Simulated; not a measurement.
# Decaying states in the gap of CICl2F, part 2 of 3

A new crystal, CICl2F: structure, gap and complex bands. It is built by putting I for part of the F in the CCl2F2 structure of space group Fdd2, with the volume rescaled by atomic radii. The parent structure comes from the Materials Project.

LDA DFT, plane waves, PAW files (the session's first sound run).

So far. Step 2 (Relaxing the new crystal): The largest force component on a free atom ends at 0.011 eV/Å.

The structure was built from a prototype and need not be the compound's stable phase.

## Step 3: The bulk crystal and its band edges

The energy window and the wavevectors of the next steps follow from the band edges, so these are searched first, off the mesh as well.

The input, input.yaml:

```yaml
crystal:
  lattice:
    - [0.7645321984, 9.7756089067, 2.7099544105]
    - [4.82178914, 0.516300801, 2.7099544105]
    - [5.5863213384, 10.2919097078, 0.0]
  atoms:
    - { symbol: C, position: [0.0687656124, 0.0687656124, 0.9312343876] }
    - { symbol: C, position: [0.2128134712, 0.2128134712, 0.2871865288] }
    - { symbol: Cl, position: [0.4060216479, 0.1032424363, 0.597084593] }
    - { symbol: Cl, position: [0.1032424363, 0.4060216479, 0.8936513228] }
    - { symbol: Cl, position: [0.2509182438, 0.5451968558, 0.250319734] }
    - { symbol: Cl, position: [0.5451968558, 0.2509182438, 0.9535651664] }
    - { symbol: F, position: [0.8533220454, 0.9998770323, 0.0355008959] }
    - { symbol: F, position: [0.9998770323, 0.8533220454, 0.1113000264] }
    - { symbol: I, position: [0.8588972506, 0.1150543843, 0.4566247184] }
    - { symbol: I, position: [0.1150543843, 0.8588972506, 0.5694236467] }
kpoints:
  mp_grid: { grid: [6, 6, 6] }
  band_path: { path: [VBM, CBM], npoints: 30 }
scf:
  occupations: { method: fixed }
hamiltonian:
  xc: lda
output:
  eigenvalues: true
  write_potential: true
  write_density: true
  volumetric_format: npy
```

The run is started by

```
> dft run input.yaml --threads 2 --pin off --max-ram 4096MiB --backend cpu --events-out ev --progress --plain --runs-dir out
```

Numbers of over 12 decimals in the logs are rounded to 6 here.

What it wrote:

```text
basis.fft_grid_basis auto: the FFT boxes are laid along the combinations [[1, -1, 0], [0, 1, 0], [-1, -1, 1]] of the cell's own vectors, 10.109, 5.555 and 5.420 Å long. The dense box has 72×40×40 points. Along the cell's own vectors, as sized, it would have 72×40×80, 2.00 times as many. basis.fft_grid_basis: typed keeps the cell's own vectors: state it where this run's energies or levels are differenced outside the e [...]
[...]
Crystal: 10 atoms, lattice volume = 253.333 Å³
Basis set: ecut = 420 eV, 4951 PW (Γ), FFT grids on a1−a2, a2, −a1−a2+a3
Bands: 52, of which v1, the nominal top of the filled ones, is band 42 counted from 1 (41 counted from 0)
Symmetry: 2 space group operations
[...]
k-points: 68 of 216 (time reversal used)
[...]
SCF iter   1: F=—  HF=-20959.248172 eV  |F-HF|=—  |Δ(HF+E_count)|=         —  Δρ=7.43e-3  dr2=1.26e-1  ethr=1.77e-3  ⟨swp⟩=5.0  Hψ=12959  notcnv=0  defer=520
[...]
SCF iter   9: F=-20959.201926 eV  HF=-20959.201926 eV  |F-HF|=8.15e-10  |Δ(HF+E_count)|=   9.27e-8  Δρ=2.55e-6  dr2=2.38e-8  ethr=1.19e-10  ⟨swp⟩=15.7  Hψ=16881  notcnv=0
SCF 1 converged in 9 iterations: F = -20959.201926 eV  dr2 = 2.38e-8
[...]
NSCF: frozen V_eff on 68 k-points
[...]
SCF converged after 9 iterations
Free energy (F): -20959.201926 eV
[...]
Internal energy: -20959.201926 eV  (E = F + TS)
E sigma→0 (E₀):  -20959.201926 eV
Fermi energy:    2.311405 eV
[...]
--- Band table (eV; the first three rows and the last of 68) ---
  k-point 0: bands = [... 38 lower, 1.6751, 1.8156, 1.8966, 2.2708, 5.2534, 6.0450, 6.1500, 6.7380, ... 6 higher]
  k-point 1: bands = [... 38 lower, 1.5649, 1.7174, 1.8877, 2.2419, 5.1495, 6.0550, 6.1112, 6.8180, ... 6 higher]
  k-point 2: bands = [... 38 lower, 1.3344, 1.8050, 1.8905, 2.2329, 4.9624, 5.9670, 6.1249, 6.9778, ... 6 higher]
  k-point 67: bands = [... 38 lower, 1.5203, 1.7682, 2.0824, 2.2172, 4.7254, 5.4768, 6.4072, 7.0306, ... 6 higher]
```

Elapsed: 3 min, on 2 threads of Arm Neoverse V2, shared host; peak memory 0.83 GiB.

This step gave:

- free energy: -20959.2019 eV
- Fermi energy: 2.311 eV
- gap on the k-mesh: 2.414 eV
- gap on path: 2.414 eV, by band count; negative where bands overlap
- direct gap on path: 2.492 eV
- edge places on path: 0, 1.260 1/A along the path

The electronic bands at the labelled points (eV, zero at the Fermi level (highest filled level under fixed occupations); v1 is the highest filled band, c1 the lowest empty one):

```
  point     v4     v3     v2     v1    c1    c2    c3    c4
    VBM  -1.03  -0.50  -0.40   0.00  2.67  3.55  3.77  4.62
halfway  -0.88  -0.57  -0.43  -0.07  2.75  3.70  3.79  4.58
    CBM  -0.79  -0.56  -0.20  -0.08  2.41  3.15  4.09  4.69
```

The searched edges give 2.41 eV, as on the mesh.

## Step 4: Decaying states in the gap

This step: LDA DFT, plane waves, PAW files; complex bands by layer matching along the plane's normal.

The same crystal is laid in a cell whose first two vectors span the (001) plane (indices of the standard conventional cell, whose axes can be ordered otherwise than in the bulk input). At fixed energy and wavevector in the plane the solver finds all kz, real and complex. A few wavevectors are listed, (0, 0) and (-0.5, 0) in units of the plane's reciprocal vectors; the slowest state needn't be among them.

The input, input.yaml:

```yaml
crystal:
  lattice:
    - [5.555184059, 0.0, 0.0]
    - [2.643963847, 4.731264821, 0.0]
    - [-0.250165402, 3.244192552, 9.638647407]
  atoms:
    - { symbol: C, position: [0.0, 0.0687656124, 0.0] }
    - { symbol: C, position: [0.5, 0.2128134712, 0.5] }
    - { symbol: Cl, position: [0.2996729707, 0.1032424363, 0.0031062409] }
    - { symbol: Cl, position: [0.7003270293, 0.4060216479, 0.9968937591] }
    - { symbol: Cl, position: [0.2044834102, 0.5451968558, 0.5012379778] }
    - { symbol: Cl, position: [0.7955165898, 0.2509182438, 0.4987620222] }
    - { symbol: F, position: [0.9646220718, 0.9998770323, 0.8888229413] }
    - { symbol: F, position: [0.0353779282, 0.8533220454, 0.1111770587] }
    - { symbol: I, position: [0.4283208973, 0.1150543843, 0.315521969] }
    - { symbol: I, position: [0.5716791027, 0.8588972506, 0.684478031] }
kpoints:
  mp_grid: { grid: [6, 6, 6] }
scf:
  occupations: { method: fixed }
hamiltonian:
  xc: lda
output:
  eigenvalues: true
  transmission:
    leads: [[0, 0]]
    kpoints: [[0.0, 0.0], [-0.5, 0.0]]
    e_range: [-1.0, 3.41]
    de: 0.11
```

What it wrote:

```text
[...]
Crystal: 10 atoms, lattice volume = 253.333 Å³
Basis set: ecut = 420 eV, 4951 PW (Γ)
Bands: 52, of which v1, the nominal top of the filled ones, is band 42 counted from 1 (41 counted from 0)
Symmetry: 2 space group operations
[...]
k-points: 68 of 216 (time reversal used)
[...]
SCF iter   1: F=—  HF=-20959.248120 eV  |F-HF|=—  |Δ(HF+E_count)|=         —  Δρ=7.43e-3  dr2=1.26e-1  ethr=1.77e-3  ⟨swp⟩=5.0  Hψ=12957  notcnv=0  defer=520
[...]
SCF iter   9: F=-20959.201926 eV  HF=-20959.201926 eV  |F-HF|=7.39e-10  |Δ(HF+E_count)|=   9.24e-8  Δρ=2.55e-6  dr2=2.37e-8  ethr=1.19e-10  ⟨swp⟩=15.8  Hψ=16987  notcnv=0
SCF 1 converged in 9 iterations: F = -20959.201926 eV  dr2 = 2.37e-8
[...]
transmission: 13 of 26 steps passed
transmission: 26 of 26 steps passed
SCF converged after 9 iterations
Free energy (F): -20959.201926 eV
[...]
Internal energy: -20959.201926 eV  (E = F + TS)
E sigma→0 (E₀):  -20959.201926 eV
Fermi energy:    2.311405 eV
[...]
--- Band table (eV; the first three rows and the last of 68) ---
  k-point 0: bands = [... 38 lower, 1.6751, 1.8156, 1.8966, 2.2708, 5.2534, 6.0450, 6.1500, 6.7380, ... 6 higher]
  k-point 1: bands = [... 38 lower, 1.6839, 1.8043, 1.8859, 2.2123, 5.3021, 6.0450, 6.1539, 6.7414, ... 6 higher]
  k-point 2: bands = [... 38 lower, 1.7058, 1.7794, 1.8619, 2.0987, 5.3929, 6.0470, 6.1625, 6.7493, ... 6 higher]
  k-point 67: bands = [... 38 lower, 1.5203, 1.7682, 2.0824, 2.2172, 4.7254, 5.4768, 6.4072, 7.0306, ... 6 higher]
--- Transmission ---
  basis      : 233 plane waves across, 13 finite elements along
  points     : 2, as listed
  energies   : 41 from -1.000000 to 3.400000 eV about the Fermi level, 0.110000 eV apart; the leads are filled to 1.206814 eV, and channels, transmission and decay are at 1.200000 eV
  crystal 0  : F2Cl4C2I2, at the sites [0, 0], period 9.6386 Å: whole cells are its period
    offset         : up to 0.0000 Å between an atom of the period and one for which it stands
    channels       : 0.000000e0 a spin
    conductance    : none, the energies end too early or step too widely for 300 K: set another output.transmission.e_range or a lower de, or, where they end at an eighth of basis.ecutwfc, a higher one
    slowest decay  : 0.2875 /Å at (0.0000, 0.0000)
```

Wall time 78 s (2 threads); peak memory 0.86 GiB.

This step gave:

```yaml
level_to_which_the_leads_are_filled: 1.207 eV from the Fermi level
decay_constant_at_the_filling_level_zone_centre: 0.2875 Å⁻¹
decay_constant_at_the_filling_level_slowest_listed_point: 0.2875 Å⁻¹
```

K parallel (0, 0); values up to 1.5 1/Å, a degenerate pair printed once or twice; energies at which all values exceed this have no row. Table of Im kz of the slowest decaying states by energy, zero at the highest filled level on the SCF mesh:

```
energy (eV)  decay 1 (Å⁻¹)  decay 2 (Å⁻¹)  decay 3 (Å⁻¹)  decay 4 (Å⁻¹)
      -1.00          0.307          0.547          0.695           1.02
      -0.78          0.275          0.371          0.559          0.790
      -0.56         0.0732          0.161          0.210          0.582
      -0.34          0.114          0.243          0.316          0.597
      -0.12          0.381          0.448          0.609          0.988
      -0.01         0.0730          0.416          0.490          0.614
       0.10          0.146          0.444          0.523          0.618
       0.32          0.209          0.486          0.571          0.624
       0.54          0.244          0.517          0.604          0.628
       0.76          0.265          0.542          0.628          0.841
       0.98          0.279          0.562          0.629          0.644
       1.20          0.287          0.578          0.626          0.656
       1.42          0.291          0.593          0.619          0.665
       1.64          0.290          0.608          0.671          0.808
       1.86          0.285          0.607          0.674          0.810
       2.08          0.274          0.603          0.674          0.804
       2.30          0.257          0.598          0.670          0.769
       2.52          0.228          0.589          0.662          0.736
       2.74          0.178          0.578          0.651          0.654
       2.96          0.563          0.588          0.637          0.754
       3.18          0.118          0.514          0.543          0.621
       3.40          0.258          0.404          0.513          0.605
```

K parallel (-0.5, 0); values up to 1.5 1/Å, a degenerate pair printed once or twice; energies at which all values exceed this have no row. The Im kz of the slowest decaying states by energy, zero at the highest filled level on the SCF mesh:

```
energy (eV)  decay 1 (Å⁻¹)  decay 2 (Å⁻¹)  decay 3 (Å⁻¹)  decay 4 (Å⁻¹)
      -1.00          0.327          0.499          0.911           1.06
      -0.78          0.368          0.426          0.942           1.04
      -0.56          0.305          0.323          0.633          0.984
      -0.34          0.209          0.224          0.401          0.705
      -0.12         0.0540          0.121          0.446          0.758
      -0.01          0.171          0.459          0.784          0.975
       0.10          0.260          0.467          0.814          0.961
       0.32          0.346          0.470          0.865          0.998
       0.54          0.390          0.434          0.855           1.00
       0.76          0.399          0.460          0.848          0.993
       0.98          0.418          0.470          0.843          0.975
       1.20          0.445          0.467          0.840          0.947
       1.42          0.450          0.488          0.838          0.911
       1.64          0.431          0.521          0.833          0.873
       1.86          0.408          0.544          0.767          0.838
       2.08          0.375          0.564          0.687          0.806
       2.30          0.312          0.581          0.624          0.776
       2.52          0.261          0.336          0.557          0.597
       2.74          0.276          0.448          0.615          0.710
       2.96          0.239          0.424          0.653          0.994
       3.18          0.130          0.375          0.641          0.993
       3.40          0.344          0.351          0.629          0.979
```

At the listed wavevectors the last open channel is at -0.12 eV and the next at +2.96 eV on the grid, wider than the gap, since narrow bands can fall between grid energies. At +1.20 eV, the grid energy nearest the filling level (the middle of the gap on the SCF mesh), the slowest state at the listed wavevectors decays with κ = 0.287 Å⁻¹, its amplitude falling by e over 3.5 Å. Through 1 nm of this crystal that state's transmission falls by exp(−2 × 0.287 Å⁻¹ × 10 Å) = 0.0032.

## Step 5: Decay over the two-dimensional zone

The listed points could miss the slowest state, so one energy near mid-gap is solved on a mesh of 6×8.

input.yaml: that of step 4 with these lines changed.

```diff
@@ -24,6 +24,2 @@
   eigenvalues: true
-  transmission:
-    leads: [[0, 0]]
-    kpoints: [[0.0, 0.0], [-0.5, 0.0]]
-    e_range: [-1.0, 3.41]
-    de: 0.11
+  transmission: { leads: [[0, 0]], kmesh: [6, 8], e_range: [1.21, 1.22], de: 0.05 }
```

What it wrote:

```text
[...]
Crystal: 10 atoms, lattice volume = 253.333 Å³
Basis set: ecut = 420 eV, 4951 PW (Γ)
Bands: 52, of which v1, the nominal top of the filled ones, is band 42 counted from 1 (41 counted from 0)
Symmetry: 2 space group operations
[...]
k-points: 68 of 216 (time reversal used)
[...]
SCF iter   1: F=—  HF=-20959.248120 eV  |F-HF|=—  |Δ(HF+E_count)|=         —  Δρ=7.43e-3  dr2=1.26e-1  ethr=1.77e-3  ⟨swp⟩=5.0  Hψ=12957  notcnv=0  defer=520
[...]
SCF iter   9: F=-20959.201926 eV  HF=-20959.201926 eV  |F-HF|=7.39e-10  |Δ(HF+E_count)|=   9.24e-8  Δρ=2.55e-6  dr2=2.37e-8  ethr=1.19e-10  ⟨swp⟩=15.8  Hψ=16987  notcnv=0
SCF 1 converged in 9 iterations: F = -20959.201926 eV  dr2 = 2.37e-8
[...]
transmission: 48 of 312 steps passed
transmission: 96 of 312 steps passed
[...]
transmission: 312 of 312 steps passed
SCF converged after 9 iterations
Free energy (F): -20959.201926 eV
[...]
Internal energy: -20959.201926 eV  (E = F + TS)
E sigma→0 (E₀):  -20959.201926 eV
Fermi energy:    2.311405 eV
[...]
--- Band table (eV; the first three rows and the last of 68) ---
  k-point 0: bands = [... 38 lower, 1.6751, 1.8156, 1.8966, 2.2708, 5.2534, 6.0450, 6.1500, 6.7380, ... 6 higher]
  k-point 1: bands = [... 38 lower, 1.6839, 1.8043, 1.8859, 2.2123, 5.3021, 6.0450, 6.1539, 6.7414, ... 6 higher]
  k-point 2: bands = [... 38 lower, 1.7058, 1.7794, 1.8619, 2.0987, 5.3929, 6.0470, 6.1625, 6.7493, ... 6 higher]
  k-point 67: bands = [... 38 lower, 1.5203, 1.7682, 2.0824, 2.2172, 4.7254, 5.4768, 6.4072, 7.0306, ... 6 higher]
--- Transmission ---
  basis      : 233 plane waves across, 12 finite elements along
  points     : 26, standing for a mesh of 6 x 8
  energies   : 1 from 1.210000 to 1.210000 eV about the Fermi level; the leads are filled to 1.206814 eV, and channels, transmission and decay are at 1.210000 eV
  crystal 0  : F2Cl4C2I2, at the sites [0, 0], period 9.6386 Å: whole cells are its period
[...]
channels       : 0.000000e0 a spin
    conductance    : none, crystal 0 has no channel at the energies, or these end too early or step too widely for 300 K: set another output.transmission.e_range or a lower de, or, where they end at an eighth of basis.ecutwfc, a higher one
    slowest decay  : 0.2877 /Å at (0.0000, 0.0000)
```

It took 94 s on 2 threads; peak memory 1.1 GiB; 3.1 min of CPU time.

This step gave:

```yaml
least_decay_constant_on_the_mesh: 0.2877 Å⁻¹
```

Slowest decay constant (1/Å; 0 where a channel is open) over k1 and k2. At 1.2100 eV from the Fermi level.

Ten even steps from '0' (0.288) to '9' (0.484):
```
656888
454454
442112
820002
421124
445445
688865
966966
```
Columns: k1 (b1) from -0.5 to 0.333; rows upwards: k2 (b2) from -0.5 to 0.375.

The least value on the mesh is 0.288 Å⁻¹ at +1.21 eV. At that energy the listed points give about 0.288 Å⁻¹ by interpolation, so the mesh holds no clearly slower state.

## Step 6: Band edges at another level

This step: PBEsol DFT, plane waves, PAW files.

The edges again with PBEsol, at the same atoms.

The input, input.yaml:

```yaml
crystal:
  lattice:
    - [0.7645321984, 9.7756089067, 2.7099544105]
    - [4.82178914, 0.516300801, 2.7099544105]
    - [5.5863213384, 10.2919097078, 0.0]
  atoms:
    - { symbol: C, position: [0.0687656124, 0.0687656124, 0.9312343876] }
    - { symbol: C, position: [0.2128134712, 0.2128134712, 0.2871865288] }
    - { symbol: Cl, position: [0.4060216479, 0.1032424363, 0.597084593] }
    - { symbol: Cl, position: [0.1032424363, 0.4060216479, 0.8936513228] }
    - { symbol: Cl, position: [0.2509182438, 0.5451968558, 0.250319734] }
    - { symbol: Cl, position: [0.5451968558, 0.2509182438, 0.9535651664] }
    - { symbol: F, position: [0.8533220454, 0.9998770323, 0.0355008959] }
    - { symbol: F, position: [0.9998770323, 0.8533220454, 0.1113000264] }
    - { symbol: I, position: [0.8588972506, 0.1150543843, 0.4566247184] }
    - { symbol: I, position: [0.1150543843, 0.8588972506, 0.5694236467] }
kpoints:
  mp_grid: { grid: [6, 6, 6] }
  band_path: { path: [VBM, CBM], npoints: 30 }
scf:
  occupations: { method: fixed }
hamiltonian:
  xc: pbesol
output:
  eigenvalues: true
```

What it wrote:

```text
[...]
Crystal: 10 atoms, lattice volume = 253.333 Å³
Basis set: ecut = 420 eV, 4951 PW (Γ), FFT grids on a1+a2−a3, a2, a1−a2
Bands: 52, of which v1, the nominal top of the filled ones, is band 42 counted from 1 (41 counted from 0)
Symmetry: 2 space group operations
[...]
k-points: 68 of 216 (time reversal used)
[...]
SCF iter   1: F=—  HF=-21200.316581 eV  |F-HF|=—  |Δ(HF+E_count)|=         —  Δρ=5.72e-3  dr2=9.04e-2  ethr=1.77e-3  ⟨swp⟩=5.1  Hψ=12728  notcnv=0  defer=519
[...]
SCF iter   9: F=-21200.284554 eV  HF=-21200.284554 eV  |F-HF|=3.15e-8  |Δ(HF+E_count)|=   2.97e-7  Δρ=2.61e-6  dr2=2.69e-8  ethr=1.19e-10  ⟨swp⟩=16.0  Hψ=17064  notcnv=0
SCF 1 converged in 9 iterations: F = -21200.284554 eV  dr2 = 2.69e-8
[...]
SCF converged after 9 iterations
Free energy (F): -21200.284554 eV
[...]
Internal energy: -21200.284554 eV  (E = F + TS)
E sigma→0 (E₀):  -21200.284554 eV
Fermi energy:    2.493513 eV
[...]
--- Band table (eV; the first three rows and the last of 68) ---
  k-point 0: bands = [... 38 lower, 1.8618, 1.9986, 2.0780, 2.4570, 5.4747, 6.3055, 6.4179, 7.0686, ... 6 higher]
  k-point 1: bands = [... 38 lower, 1.7556, 1.9031, 2.0704, 2.4284, 5.3676, 6.3197, 6.3740, 7.1479, ... 6 higher]
  k-point 2: bands = [... 38 lower, 1.5263, 1.9896, 2.0755, 2.4177, 5.1817, 6.2314, 6.3904, 7.2996, ... 6 higher]
  k-point 67: bands = [... 38 lower, 1.7099, 1.9523, 2.2727, 2.3965, 4.9358, 5.7638, 6.6672, 7.2984, ... 6 higher]
```

It took 2.8 min on 2 threads; peak memory 0.86 GiB; 5.5 min of CPU time.

Numbers from this step:

* free energy: -21200.2846 eV
* Fermi energy: 2.494 eV
* gap on the k-mesh: 2.441 eV
* gap on path: 2.441 eV, by band count; negative where bands overlap
* direct gap on path: 2.507 eV
* edge places on path: 0, 1.229 1/A along the path

The electronic bands at the labelled points (eV, zero at the Fermi level (highest filled level under fixed occupations); v1 is the highest filled band, c1 the lowest empty one):

```
  point     v4     v3     v2     v1    c1    c2    c3    c4
    VBM  -1.02  -0.49  -0.40   0.00  2.70  3.63  3.86  4.70
halfway  -0.88  -0.57  -0.43  -0.07  2.77  3.79  3.87  4.72
    CBM  -0.77  -0.57  -0.16  -0.07  2.44  3.25  4.17  4.75
```

The searched edges give 2.44 eV, as on the mesh.

(Part 2 of 3 ends here.)

[Logs are printed without paths, hosts, clocks, repeated set-up lines and the standing remarks that a program may print on its own settings, such as how far it seeks lower states.]

[Hosts, paths, dates, database ids (printed as entryN), source tags and the programs' standing remarks are cut or masked in the printed files.]

[New means built here by substitution; the compound itself may be known and measured.]
